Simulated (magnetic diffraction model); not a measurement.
# Solving a magnetic structure from powder neutron data: LiCr2Cl5

Space group P1 (no. 1), a = 6.7750 Å, b = 7.4890 Å, c = 9.4550 Å, α = 110.49°, β = 90.45°, γ = 115.82°.

```
site  atom       x       y       z
  1a    Cr  0.1938  0.8866  0.8867
  1a    Cr  0.1689  0.8701  0.3856
  1a    Cr  0.8284  0.1476  0.6360
  1a    Cr  0.8233  0.1373  0.1294
  1a    Cl  0.8267  0.5018  0.2660
  1a    Cl  0.4549  0.7604  0.4752
  1a    Cl  0.9914  0.8721  0.6376
  1a    Cl  0.7833  0.7586  0.9696
  1a    Cl  0.3741  0.8781  0.1333
  1a    Cl  0.6204  0.1218  0.8741
  1a    Cl  0.2138  0.2503  0.0395
  1a    Cl  0.9801  0.1048  0.3647
  1a    Cl  0.5365  0.2486  0.5460
  1a    Cl  0.1685  0.4905  0.7674
  1a    Li  0.5841  0.5213  0.4608
  1a    Li  0.4338  0.5114  0.9580
```

The compound is invented for this exercise: a known structure type with other elements, its cell scaled to their sizes and not relaxed.

Only Cr is taken to order (form factors of Cr2+); orders and moment sizes are assumed, and not adapted to the symmetry. Radiation: neutrons of λ = 2.0775 Å, 8° to 30°; isotropic B of 0.17 Å² (Cr), 0.25 Å² (Cl) and 0.36 Å² (Li). Simulated constant-wavelength pattern: nuclear and magnetic terms add, the magnetic one as |2.695 fm × Σ f S⊥ exp(2πi Q·r) exp(−B s²)|², summed over all Q at one angle with the factor 1/(sin²θ cos θ). For collinear order S is the moment m, which repeats by lattice and centring translations R with the sign exp(−2πi k·R). Free-ion form factors, Sears's scattering lengths of 1992, no absorption; a label names one of the reflections at its angle. The strongest nuclear line in the range is 100, and lines under 0.2 are left out.

Above the ordering temperature:

| 2θ (°) | index | I |
| --- | --- | --- |
| 13.72 | (0 0 1) | 0.4 |
| 19.29 | (0 1 0) | 100.0 |
| 19.98 | (1 0 0) | 16.3 |
| 20.27 | (1 -1 0) | 14.3 |
| 22.02 | (1 0 -1) | 0.7 |
| 26.43 | (1 0 1) | 0.6 |
| 26.64 | (-1 1 1) | 1.2 |
| 26.80 | (0 1 -2) | 43.5 |
| 27.65 | (0 0 2) | 7.1 |
| 27.89 | (0 1 1) | 0.4 |

Below it (cell unchanged):

| 2θ (°) | I |
| --- | --- |
| 13.72 | 0.4 |
| 18.78 | 0.3 |
| 19.29 | 223.9 |
| 19.98 | 140.6 |
| 20.27 | 144.7 |
| 22.02 | 0.9 |
| 26.43 | 0.8 |
| 26.64 | 1.2 |
| 26.80 | 61.6 |
| 27.65 | 49.1 |
| 27.89 | 0.4 |

**Question.** Find the propagation vector, then choose among these models:
A. collinear moments along [111], 3.6 μB on Cr; signs + at (0.1938, 0.8866, 0.8867), − at (0.1689, 0.8701, 0.3856), + at (0.8284, 0.1476, 0.6360), + at (0.8233, 0.1373, 0.1294)
B. collinear moments along [101], 3.6 μB on Cr; signs + at (0.1938, 0.8866, 0.8867), − at (0.1689, 0.8701, 0.3856), + at (0.8284, 0.1476, 0.6360), + at (0.8233, 0.1373, 0.1294)
C. collinear moments along [111], 3.6 μB on Cr; signs + at (0.1938, 0.8866, 0.8867), + at (0.1689, 0.8701, 0.3856), − at (0.8284, 0.1476, 0.6360), − at (0.8233, 0.1373, 0.1294)
D. collinear moments along [101], 3.6 μB on Cr; signs + at (0.1938, 0.8866, 0.8867), + at (0.1689, 0.8701, 0.3856), − at (0.8284, 0.1476, 0.6360), − at (0.8233, 0.1373, 0.1294)

No line moves, and magnetic intensity falls on nuclear lines such as the one at 20.27°, so the magnetic cell equals the chemical primitive cell: k = 0.

Magnetic intensity, observed (below minus above) and for each model:

| 2θ (°) | index | observed | A | B | C | D |
| --- | --- | --- | --- | --- | --- | --- |
| 13.72 | (0 0 1) | <0.2 | 27.4 | 55.0 | <0.2 | <0.2 |
| 18.78 | (0 1 -1) | 0.1 | 60.6 | 42.3 | 0.2 | 0.1 |
| 19.29 | (0 1 0) | 123.9 | 37.9 | 63.0 | 74.6 | 123.9 |
| 19.98 | (1 0 0) | 124.2 | 29.2 | 34.0 | 106.6 | 124.2 |
| 20.27 | (1 -1 0) | 130.4 | 52.8 | 39.1 | 176.1 | 130.4 |
| 22.02 | (1 0 -1) | 0.3 | 41.5 | 41.5 | 0.3 | 0.3 |
| 22.30 | (1 -1 1) | <0.2 | 28.4 | 5.7 | <0.2 | <0.2 |
| 27.65 | (0 0 2) | 42.0 | 5.2 | 10.5 | 20.9 | 42.0 |

Model D matches.

The absence at (0 0 1) is telling: the sublattices cancel there.

The structure used: k = (0 0 0), collinear moments along [101], 3.6 μB on Cr; signs + at (0.1938, 0.8866, 0.8867), + at (0.1689, 0.8701, 0.3856), − at (0.8284, 0.1476, 0.6360), − at (0.8233, 0.1373, 0.1294).

[Logs are printed without paths, hosts, clocks, repeated set-up lines and the standing remarks that a program may print on its own settings, such as how far it seeks lower states.]
